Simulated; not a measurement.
# Na on Ta(110): change of the work function, part 3 of 6

Wanted: Δφ(θ) for Na/Ta(110), starting from the longbridge site.

Plane-wave DFT, PBE, built-in PAW (the session's first sound run).

So far, work function, upper face (eV): step 2 (the clean slab) 4.76; step 3 (37 atoms, coverage 0.111 ML, cell 3x3) 3.13.

**4. Adsorbate added, k-mesh 6×6×1, coverage 0.25 ML**

System of this step: Na/Ta(110). The cell holds 17 atoms: 16 Ta and 1 Na. Its edges and angles: a = 5.733 Å, b = 5.733 Å, c = 28.051 Å, α = 90.0°, β = 90.0°, γ = 70.5°. Vacuum lies along c.

Another coverage, to see how the dipoles act on each other as their distance changes.

Contents of input.yaml:

```yaml
crystal:
  lattice:
    - [4.6810468914, -3.31, 0.0]
    - [4.6810468914, 3.31, 0.0]
    - [0.0, 0.0, 28.0506511798]
  atoms:
    - { symbol: Ta, position: [0.0, 0.0, 0.3208481665] }
    - { symbol: Ta, position: [0.25, 0.25, 0.4042873506] }
    - { symbol: Ta, position: [0.0, 0.0, 0.4878985716] }
    - { symbol: Ta, position: [0.25, 0.25, 0.5680767763] }
    - { symbol: Ta, position: [0.0, 0.5, 0.3208481665] }
    - { symbol: Ta, position: [0.25, 0.75, 0.4042873506] }
    - { symbol: Ta, position: [0.0, 0.5, 0.4878985716] }
    - { symbol: Ta, position: [0.25, 0.75, 0.5680767763] }
    - { symbol: Ta, position: [0.5, 0.0, 0.3208481665] }
    - { symbol: Ta, position: [0.75, 0.25, 0.4042873506] }
    - { symbol: Ta, position: [0.5, 0.0, 0.4878985716] }
    - { symbol: Ta, position: [0.75, 0.25, 0.5680767763] }
    - { symbol: Ta, position: [0.5, 0.5, 0.3208481665] }
    - { symbol: Ta, position: [0.75, 0.75, 0.4042873506] }
    - { symbol: Ta, position: [0.5, 0.5, 0.4878985716] }
    - { symbol: Ta, position: [0.75, 0.75, 0.5680767763] }
    - { symbol: Na, position: [0.0, 0.0, 0.6791518335] }
kpoints:
  mp_grid: { grid: [6, 6, 1] }
hamiltonian:
  xc: pbe
scf:
  occupations: { method: fermi_dirac, width: 0.1 }
  convergence: { dr2_threshold: 1.0e-08 }
efield:
  axis: 3
  dipole_correction: true
  ramp_position: 0.97
  ramp_width: 0.06
relax:
  f_tol: 0.02
  max_steps: 60
  constraints: [{ sites: [0, 1, 4, 5, 8, 9, 12, 13] }]
output:
  bader: true
  dos: { projected: true, e_range: [-8, 4] }
  write_potential: true
  write_density: true
  volumetric_format: npy
  elf: true
```

On the command line:

```sh
> dft run input.yaml --threads 4 --pin off --max-ram 12288MiB --backend cpu --events-out ev --progress --plain --runs-dir out
```

Numbers of over 12 decimals in the logs are rounded to 6 here.

Output:

```text
[...]
Crystal: 17 atoms, lattice volume = 869.248 Å³
Basis set: ecut = 420 eV, 17049 PW (Γ), exchange–correlation on 80×80×384 points (8 copies of the dense FFT grid, shifted against one another)
Bands: 131, of which v1, the nominal top of the filled ones, is band 109 counted from 1 (108 counted from 0)
Symmetry: 4 space group operations
[...]
k-points: 13 of 36
[...]
SCF iter   1: F=—  HF=-160394.473200 eV  |F-HF|=—  |Δ(HF+E_count)|=         —  Δρ=5.22e-3  dr2=8.95e0  ethr=1.77e-3  p=0.750 e·Å  D=1.56e-1 V/Å  ΔV_dip=-4.38 eV  dr2_dipole=7.17e0  V_vac-E_F(+/−)=0.66/5.04 eV  ⟨swp⟩=13.2  Hψ=9130  notcnv=0
[...]
SCF iter  10: F=-160394.219626 eV  HF=-160394.219626 eV  |F-HF|=8.73e-11  |Δ(HF+E_count)|=   3.04e-8  Δρ=5.19e-7  dr2=6.91e-9  ethr=4.61e-12  p=0.520 e·Å  D=1.08e-1 V/Å  ΔV_dip=-3.04 eV  dr2_dipole=1.57e-9  V_vac-E_F(+/−)=1.74/4.78 eV  ⟨swp⟩=12.5  Hψ=13847  notcnv=0
SCF 1 converged in 10 iterations: F = -160394.219626 eV  dr2 = 6.91e-9
[...]
relax step   1: F+E_penalty+E_count = -160394.21962582 eV  Δ(F+E_penalty+E_count) = +0.000e0 eV  max|allowed force component| = 6.136e-1 eV/Å  Δτ_max = 0.0000 Å  (10 SCF iters, accepted)
[...]
SCF iter   9: F=-160394.264187 eV  HF=-160394.264187 eV  |F-HF|=6.17e-9  |Δ(HF+E_count)|=   5.09e-8  Δρ=6.35e-7  dr2=6.91e-9  ethr=4.61e-12  p=0.511 e·Å  D=1.06e-1 V/Å  ΔV_dip=-2.98 eV  dr2_dipole=7.39e-11  V_vac-E_F(+/−)=1.80/4.78 eV  ⟨swp⟩=14.6  Hψ=13539  notcnv=0
SCF 2 converged in 9 iterations: F = -160394.264187 eV  dr2 = 6.91e-9
[...]
relax step   2: F+E_penalty+E_count = -160394.26418669 eV  Δ(F+E_penalty+E_count) = -4.456e-2 eV  max|allowed force component| = 4.887e-1 eV/Å  Δτ_max = 0.1149 Å  (9 SCF iters, accepted)
[...]
SCF iter   1: F=—  HF=-160394.360201 eV  |F-HF|=—  |Δ(HF+E_count)|=         —  Δρ=1.85e-3  dr2=2.02e-1  ethr=7.01e-5  p=0.511 e·Å  D=1.06e-1 V/Å  ΔV_dip=-2.98 eV  dr2_dipole=4.35e-2  V_vac-E_F(+/−)=1.81/4.79 eV  ⟨swp⟩=2.0  Hψ=5351  notcnv=0  defer=2
[...]
eigensolver tolerance schedule calibrated: the retry pair's looser diagonalisation under-reported the residual by θ = 0.25 (0.15/decade); ethr = c·dr2/N_el runs at the constant in force after the calibration composes with the one it found (an armed cap, an earlier calibration), c = 4.4e-2
[...]
SCF iter   2: F=—  HF=-160394.355755 eV  |F-HF|=—  |Δ(HF+E_count)|=   4.45e-3  Δρ=7.89e-4  dr2=1.34e-2  ethr=4.10e-5  p=0.500 e·Å  D=1.04e-1 V/Å  ΔV_dip=-2.92 eV  dr2_dipole=7.00e-4  V_vac-E_F(+/−)=1.86/4.78 eV  ⟨swp⟩=2.2  Hψ=2597  notcnv=0  defer=2
[...]
SCF iter   8: F=-160394.354183 eV  HF=-160394.354183 eV  |F-HF|=1.12e-8  |Δ(HF+E_count)|=   7.59e-8  Δρ=5.58e-7  dr2=4.12e-9  ethr=2.03e-12  p=0.489 e·Å  D=1.02e-1 V/Å  ΔV_dip=-2.85 eV  dr2_dipole=6.90e-12  V_vac-E_F(+/−)=1.93/4.78 eV  ⟨swp⟩=13.4  Hψ=13239  notcnv=0
SCF 3 converged in 8 iterations: F = -160394.354183 eV  dr2 = 4.12e-9
relax step   3: F+E_penalty+E_count = -160394.35418254 eV  Δ(F+E_penalty+E_count) = -9.000e-2 eV  max|allowed force component| = 1.614e-1 eV/Å  Δτ_max = 0.1959 Å  (8 SCF iters, accepted)
[...]
relax step   4: F+E_penalty+E_count = -160394.36466777 eV  Δ(F+E_penalty+E_count) = -1.049e-2 eV  max|allowed force component| = 5.700e-2 eV/Å  Δτ_max = 0.1285 Å  (9 SCF iters, accepted)
SCF iter   1: F=—  HF=-160394.366185 eV  |F-HF|=—  |Δ(HF+E_count)|=         —  Δρ=4.30e-4  dr2=9.62e-3  ethr=3.78e-5  p=0.473 e·Å  D=9.85e-2 V/Å  ΔV_dip=-2.76 eV  dr2_dipole=1.85e-6  V_vac-E_F(+/−)=2.02/4.78 eV  ⟨swp⟩=2.8  Hψ=2785  notcnv=0
[...]
SCF iter   7: F=-160394.365794 eV  HF=-160394.365794 eV  |F-HF|=4.66e-10  |Δ(HF+E_count)|=   5.53e-8  Δρ=4.23e-7  dr2=5.07e-9  ethr=4.61e-12  p=0.477 e·Å  D=9.94e-2 V/Å  ΔV_dip=-2.79 eV  dr2_dipole=8.50e-10  V_vac-E_F(+/−)=1.99/4.78 eV  ⟨swp⟩=10.1  Hψ=11408  notcnv=0
SCF 5 converged in 7 iterations: F = -160394.365794 eV  dr2 = 5.07e-9
relax step   5: F+E_penalty+E_count = -160394.36579380 eV  Δ(F+E_penalty+E_count) = -1.126e-3 eV  max|allowed force component| = 1.059e-2 eV/Å  Δτ_max = 0.0332 Å  (7 SCF iters, accepted)
[...]
SCF converged after 7 iterations
Free energy (F): -160394.365794 eV
[...]
Internal energy: -160393.621058 eV  (E = F + TS)
E sigma→0 (E₀):  -160393.993426 eV
Entropy (-TS):   -0.744735 eV (-43.808 meV/atom)
Fermi energy:    4.269879 eV
Dipole field:    D = 0.099420 V/Å  (p = 0.477589 e·Å, saw-weighted, corrected)
Work function:   Φ+ = 1.9936 eV   Φ− = 4.7824 eV
[...]
--- Forces (eV/Å), atoms counted from 1 ---
  atom   1  Ta    -0.00000000     0.00000000     0.43534466
  atom   2  Ta     0.00002525    -0.00000000    -0.40969916
  atom   3  Ta     0.00000000     0.00000000    -0.00206258
  atom   4  Ta     0.01059206    -0.00000000     0.00031249
  atom   5  Ta    -0.00000000    -0.00000000     0.41658227
  atom   6  Ta     0.00000000     0.03120502    -0.41944024
  atom   7  Ta     0.00000000     0.00000000    -0.00156093
  atom   8  Ta     0.00000000    -0.00083943    -0.00126939
  atom   9  Ta    -0.00000000     0.00000000     0.41658227
  atom  10  Ta     0.00000000    -0.03120502    -0.41944024
  atom  11  Ta    -0.00000000    -0.00000000    -0.00156093
  atom  12  Ta    -0.00000000     0.00083943    -0.00126939
  atom  13  Ta    -0.00000000    -0.00000000     0.40697183
  atom  14  Ta    -0.00002525     0.00000000    -0.40969916
  atom  15  Ta     0.00000000     0.00000000    -0.00801475
  atom  16  Ta    -0.01059206     0.00000000     0.00031249
  atom  17  Na     0.00000000     0.00000000    -0.00215953
  max |Σ_I F_I| component: 7.03e-5 eV/Å
--- Band table (eV; the first three rows and the last of 13) ---
  k-point 0: bands = [... 105 lower, 4.4143, 4.5440, 4.6682, 4.7904, 5.0902, 5.3140, 5.3373, 5.4044, ... 18 higher]
  k-point 1: bands = [... 105 lower, 4.2115, 4.3458, 4.5960, 4.7641, 4.7991, 4.9330, 5.0037, 5.0559, ... 18 higher]
  k-point 2: bands = [... 105 lower, 3.9991, 4.0816, 4.0943, 4.1101, 4.2144, 4.2693, 4.3427, 4.4192, ... 18 higher]
  k-point 12: bands = [... 105 lower, 4.2525, 4.3779, 4.4025, 4.4212, 4.4272, 4.4291, 4.5118, 4.6569, ... 18 higher]
--- Relaxed structure (5 steps of the walk, 5 accepted, 0 SCFs on fresh bases) ---
  F+E_penalty+E_count = -160394.36579380 eV   max|allowed force component| = 1.059e-2 eV/Å
  atoms:
    - { symbol: Ta, position: [0.0, 0.0, 0.3208481665] }
    - { symbol: Ta, position: [0.250000, 0.250000, 0.404287] }
    - { symbol: Ta, position: [0, 0, 0.487932] }
    - { symbol: Ta, position: [0.248758, 0.248758, 0.569796] }
    - { symbol: Ta, position: [-2.7755575615628914e-17, 0.5, 0.3208481665] }
    - { symbol: Ta, position: [0.25, 0.750000, 0.404287] }
    - { symbol: Ta, position: [-2.7755575615628914e-17, 0.5, 0.488058] }
    - { symbol: Ta, position: [0.253429, 0.746571, 0.568395] }
    - { symbol: Ta, position: [0.5, -2.7755575615628914e-17, 0.3208481665] }
    - { symbol: Ta, position: [0.750000, 0.25, 0.404287] }
    - { symbol: Ta, position: [0.5, -2.7755575615628914e-17, 0.488058] }
    - { symbol: Ta, position: [0.746571, 0.253429, 0.568395] }
    - { symbol: Ta, position: [0.500000, 0.500000, 0.3208481665] }
    - { symbol: Ta, position: [0.750000, 0.750000, 0.404287] }
    - { symbol: Ta, position: [0.500000, 0.500000, 0.487018] }
    - { symbol: Ta, position: [0.751242, 0.751242, 0.569796] }
    - { symbol: Na, position: [2.044496655279603e-18, 2.044496655279601e-18, 0.666859] }
--- Bader charges: 17 sites ---
  site symbol  charge [e]  shift [e]
     0     Ta     -0.1051     0.0000
     1     Ta      0.1060     0.0000
     2     Ta      0.1023     0.0000
     3     Ta     -0.2403     0.0001
     4     Ta     -0.1079     0.0000
     5     Ta      0.1026     0.0000
     6     Ta      0.1117     0.0000
     7     Ta     -0.2976     0.0001
     8     Ta     -0.1079     0.0000
     9     Ta      0.1027     0.0000
    10     Ta      0.1117     0.0000
    11     Ta     -0.2976     0.0001
    12     Ta     -0.1073     0.0000
    13     Ta      0.1060     0.0000
    14     Ta      0.0849     0.0000
    15     Ta     -0.2403     0.0001
    16     Na      0.6760     0.0003
  estimated error of the sums over rays = 6.4e-4 e
```

Elapsed: 5 min, on 4 threads of Arm Neoverse V1, shared host; peak memory 3.1 GiB; 20 min of CPU time.

The steps of the relaxation:

```csv
step,energy less that of the first step (eV),largest force component (eV/Å)
1,0.0000,0.6136
2,-0.0446,0.4887
3,-0.1346,0.1614
4,-0.1450,0.0570
5,-0.1462,0.0106
```

Forces are held to the 4 operations that the run works with; a distortion that breaks them can't arise in this run.

The atoms that moved most (Å):

```csv
atom,dx,dy,dz,length
Na17,0.000,0.000,-0.345,0.345
Ta4,-0.012,0.000,0.048,0.050
Ta16,0.012,0.000,0.048,0.050
Ta15,0.000,0.000,-0.025,0.025
Ta8,0.000,-0.023,0.009,0.024
Ta12,0.000,0.023,0.009,0.024
```

Final coordinates:

```xyz
17
Lattice="4.6810 -3.3100 0.0000 4.6810 3.3100 0.0000 0.0000 0.0000 28.0507" Properties=species:S:1:pos:R:3
Ta    0.0000    0.0000    9.0000
Ta    2.3405    0.0000   11.3405
Ta    0.0000    0.0000   13.6868
Ta    2.3289    0.0000   15.9831
Ta    2.3405    1.6550    9.0000
Ta    4.6810    1.6550   11.3405
Ta    2.3405    1.6550   13.6903
Ta    4.6810    1.6323   15.9438
Ta    2.3405   -1.6550    9.0000
Ta    4.6810   -1.6550   11.3405
Ta    2.3405   -1.6550   13.6903
Ta    4.6810   -1.6323   15.9438
Ta    4.6810    0.0000    9.0000
Ta    7.0216    0.0000   11.3405
Ta    4.6810    0.0000   13.6612
Ta    7.0332    0.0000   15.9831
Na    0.0000    0.0000   18.7058
```

Numbers from this step:

| Property | Result |
| --- | --- |
| energy at zero smearing | -160393.9934 eV |
| work function, upper face | 1.994 eV |
| work function, lower face | 4.782 eV |
| dipole along the normal | 0.4776 e·Å |
| step between the vacuum levels | -2.789 eV |

The density of states has structure finer than the step of the table below, so its rows give means over 0.25 eV, whole bins alone (the curve runs from -8 to 1.89 eV). Peaks (eV: height): -1.560: 46.7, -1.470: 43.7, -1.230: 44.7, -1.140: 32.1, -1.050: 35.5, -0.780: 29.8, -0.300: 29.9.

Table of density of states by energy, zero at the Fermi level; means over each step:

```csv
energy (eV),density of states (states/eV a cell)
-7.75,0
-7.50,0.168
-7.25,0.894
-7.00,0.858
-6.75,0.946
-6.50,0.941
-6.25,1.72
-6.00,2.28
-5.75,2.35
-5.50,2.50
-5.25,1.48
-5.00,3.54
-4.75,4.65
-4.50,4.18
-4.25,6.86
-4.00,9.87
-3.75,11.5
-3.50,9.37
-3.25,14.6
-3.00,18.3
-2.75,15.4
-2.50,10.7
-2.25,10.3
-2.00,7.54
-1.75,6.15
-1.50,33.4
-1.25,33.6
-1.00,24.8
-0.75,25.2
-0.50,23.0
-0.25,26.1
0.00,23.2
0.25,18.6
0.50,11.6
0.75,13.2
1.00,14.4
1.25,12.4
1.50,12.2
1.75,11.9
```

Projected DOS per atom over height of the atomic layer and energy from the Fermi level. Layers: Ta4 Ta4 Ta4 Ta4 Na from below.

Ten even steps from '_' (0.00 states/eV) to '@' (2.02 states/eV), each cell a mean:
```
==::..==::
--::::==--
==::::==::
++----==__
%%****##__
@@**++##__
%%##**@@::
##%%@@@@::
......::__
--------__
==++++==__
--======__
::----::__
..::::..__
........__
__________
__________
__________
__________
__________
__________
__________
```
Columns: height of the atomic layer (Å) from 9 to 18.7 (not evenly spaced); rows upwards: energy from the Fermi level (eV) from -7.96 to 1.84.

Valence density in the ca plane at fractional y = 0.000, with atoms of Ta and Na within 0.2 Å of it. It is the smooth field of the valence electrons, not physical close to the nuclei.

Ten steps, logarithmic in the rise over the least value, from '0' (0 e/Å³) to '9' (18 e/Å³), each cell a mean:
```
65321111124666532111111138972000000000000000
54211111123565321111111013430000000000000000
32111222112232211222111000000000000000000000
22111222111222111222110000000000000000000000
32111222112233211222110000000000000000000000
54221111123565321111110000000000000000000000
65321111124666532111110000000000000000000000
66321111125666532111110000000000000000000000
65321111124666422111110000000000000000000000
43211121112344221221110000000000000000000000
22111222111222211222110000000000000000000000
22111222111222211222110000000000000000000000
43211121112344221121111001210000000000000000
65321111124666421111111026751000000000000000
66321111125666532111111149983000000000000000
```
Columns run along c (16.0 Å, from fractional 0.33 to 0.90 of the cell), rows up along a (5.7 Å). Atoms in or near the plane, at fractional coordinates: Ta at (0.49, 0.00), Ta at (0.49, 0.50), Na at (0.67, 0.00).

Electrostatic potential energy in the ca plane at fractional y = 0.000, with atoms of Ta and Na within 0.2 Å of it. With pseudopotentials it is smooth inside the atoms' cores, unlike the true potential.

Ten even steps from '0' (-52 eV) to '9' (8 eV), each cell a mean:
```
02699999985000379999999971037899999999999999
35899999987423689999999987678999999999999999
78999889998777899999999999899999999999999999
89999889999988999988999999999999999999999999
78999889998777899988999999999999999999999999
35899999987423689999999999999999999999999999
02699999985100379999999999999999999999999999
02689999984000379999999999999999999999999999
14799999986201479999999999999999999999999999
57899999998655799999999999999999999999999999
88999889999888999988999999999999999999999999
88999889999888999988999999999999999999999999
57899999998655799999999998889999999999999999
14799999986201479999999984258999999999999999
01689999984000379999999960017899999999999999
```
Columns run along c (16.0 Å, from fractional 0.33 to 0.90 of the cell; values clipped at the 3rd and 97th percentile), rows up along a (5.7 Å). Atoms in or near the plane, at fractional coordinates: Ta at (0.49, 0.00), Ta at (0.49, 0.50), Na at (0.67, 0.00).

ELF in the ca plane at fractional y = 0.000, with atoms of Ta and Na within 0.2 Å of it. It is the smooth field of the valence electrons, not physical close to the nuclei.

Ten even steps from '0' (0.00) to '9' (0.68), each cell a mean:
```
79457656636958835765686158685000111000000000
95366545643798436654577215752001210000000000
43566445764343356654567510100001110000000000
45675445776444577654567741000111100000000000
43566445764343356654567765322111000000000000
95366545643798436654567765432110000000000000
79457656636958835765678765432100000000000000
59557656637826945765678765422100000000000000
97367556635999735654577765432110000000000000
64466445653575346654567765432210000000000000
44675445775433467654567763211111000000000000
45675445775433467654567620000011100000000000
63466445653575346644577302420001110000000000
97367556635999735655676138884000111000000000
49557656637816945765686166376100111000000000
```
Columns run along c (16.0 Å, from fractional 0.33 to 0.90 of the cell), rows up along a (5.7 Å). Atoms in or near the plane, at fractional coordinates: Ta at (0.49, 0.00), Ta at (0.49, 0.50), Na at (0.67, 0.00).

The relaxation took 5 steps and lowered the energy by 0.15 eV; the largest force on the free atoms ends at 0.011 eV/Å.

By hand: a sheet of dipoles makes a step −p/(ε₀A) in the electron's potential. With e/ε₀ = 180.95 V·Å, p = 0.4776 e·Å and A = 30.99 Å², that is −180.95 × (0.4776) / 30.99 = -2.789 eV, and the two vacuum levels of the run differ by -2.789 eV.

The covered face has 1.99 eV, -2.77 eV against the clean one; the bare back face has moved by -0.04 eV, a measure of how thin the slab is.

**5. Adsorbate added, k-mesh 6×6×1, coverage 0.5 ML**

System of this step: Na/Ta(110). The cell holds 18 atoms: 16 Ta and 2 Na. Its edges and angles: a = 5.733 Å, b = 5.733 Å, c = 28.051 Å, α = 90.0°, β = 90.0°, γ = 70.5°. Vacuum lies along c.

Another coverage, to see how the dipoles act on each other as their distance changes.

Changes to input.yaml since step 4:

```diff
@@ -23,2 +23,3 @@
     - { symbol: Na, position: [0.0, 0.0, 0.6791518335] }
+    - { symbol: Na, position: [0.5, 0.5, 0.6791518335] }
 kpoints:
@@ -45,2 +46 @@
   volumetric_format: npy
-  elf: true
```

Output:

```text
[...]
Crystal: 18 atoms, lattice volume = 869.248 Å³
Basis set: ecut = 420 eV, 17049 PW (Γ), exchange–correlation on 80×80×384 points (8 copies of the dense FFT grid, shifted against one another)
Bands: 136, of which v1, the nominal top of the filled ones, is band 113 counted from 1 (112 counted from 0)
Symmetry: 8 space group operations
[...]
2     Ta      0.0771     0.0000
     3     Ta     -0.2945     0.0001
     4     Ta     -0.1081     0.0000
     5     Ta      0.1039     0.0000
     6     Ta      0.1150     0.0000
     7     Ta     -0.4306     0.0001
[...]
14     Ta      0.0771     0.0000
    15     Ta     -0.2944     0.0001
    16     Na      0.5340     0.0002
    17     Na      0.5340     0.0002
  estimated error of the sums over rays = 5.8e-4 e
[key lines of the parts left out:]
SCF converged after 8 iterations
Free energy (F): -161881.103220 eV
Fermi energy:    4.456651 eV
Dipole field:    D = 0.092725 V/Å  (p = 0.445429 e·Å, saw-weighted, corrected)
Work function:   Φ+ = 2.1763 eV   Φ− = 4.7773 eV
```

Elapsed: 5.4 min, on 4 threads; peak memory 3.2 GiB; 21 min of CPU time.

Relaxation path:

```csv
step,energy less that of the first step (eV),largest force component (eV/Å)
1,0.0000,0.4709
2,-0.0935,0.3327
3,-0.1864,0.1332
4,-0.1945,0.0481
5,-0.1954,0.0048
```

Forces are held to the 8 operations that the run works with; a distortion that breaks them can't arise in this run.

The atoms that moved most (Å):

```csv
atom,dx,dy,dz,length
Na18,0.000,0.000,-0.335,0.335
Na17,0.000,0.000,-0.335,0.335
Ta4,0.000,0.000,0.074,0.074
Ta16,0.000,0.000,0.074,0.074
Ta3,0.000,0.000,-0.019,0.019
Ta15,0.000,0.000,-0.019,0.019
Ta7,0.000,0.000,0.013,0.013
Ta11,0.000,0.000,0.013,0.013
```

Final coordinates:

```
Ta Na
1.0
     4.68105   -3.31000    0.00000
     4.68105    3.31000    0.00000
     0.00000    0.00000   28.05065
Ta Na
16 2
Direct
  0.00000 0.00000 0.32085
  0.25000 0.25000 0.40429
  0.00000 0.00000 0.48724
  0.25000 0.25000 0.57073
  0.00000 0.50000 0.32085
  0.25000 0.75000 0.40429
  0.00000 0.50000 0.48836
  0.25000 0.75000 0.56790
  0.50000 0.00000 0.32085
  0.75000 0.25000 0.40429
  0.50000 0.00000 0.48836
  0.75000 0.25000 0.56790
  0.50000 0.50000 0.32085
  0.75000 0.75000 0.40429
  0.50000 0.50000 0.48724
  0.75000 0.75000 0.57073
  0.00000 0.00000 0.66720
  0.50000 0.50000 0.66720
```

The relaxation took 5 steps and lowered the energy by 0.20 eV; the largest force on the free atoms ends at 0.0048 eV/Å.

The covered face has 2.18 eV, -2.59 eV against the clean one; the bare back face has moved by -0.04 eV, a measure of how thin the slab is.

**6. Work function against coverage**

This step: plane-wave DFT, PBE, built-in PAW; work function against coverage.

The runs are now put side by side.

Numbers from this step:

```yaml
work_function_of_the_clean_face: 4.763 eV
largest_change_of_the_work_function: -2.770 eV
```

Table of work function of the covered face by coverage:

```csv
coverage (adsorbates/nm²),work function of the covered face (eV)
0.00,4.76
1.43,3.13
3.23,1.99
6.45,2.18
```

The dipole per adsorbate comes from the change of the cell's dipole. Coverage, by row:

```csv
coverage (1/nm²),coverage (ML),work function (eV),change (eV),"dipole per adsorbate, positive end outwards (debye)",mean height of the added atoms over the highest substrate atom (Å)
1.434,0.1111,3.135,-1.628,2.984,2.78
3.227,0.25,1.994,-2.77,2.249,2.723
6.454,0.5,2.176,-2.587,1.047,2.706
```

(Continued in part 4 of 6.)

[Logs are printed without paths, hosts, clocks, repeated set-up lines and the standing remarks that a program may print on its own settings, such as how far it seeks lower states.]

[Hosts, paths, dates, database ids (printed as entryN), source tags and the programs' standing remarks are cut or masked in the printed files.]

[Maps of the electrostatic potential energy from the program leave out the sawtooth potential of an applied field or a dipole correction, so their vacuum need not be flat; planar profiles and work functions include it.]
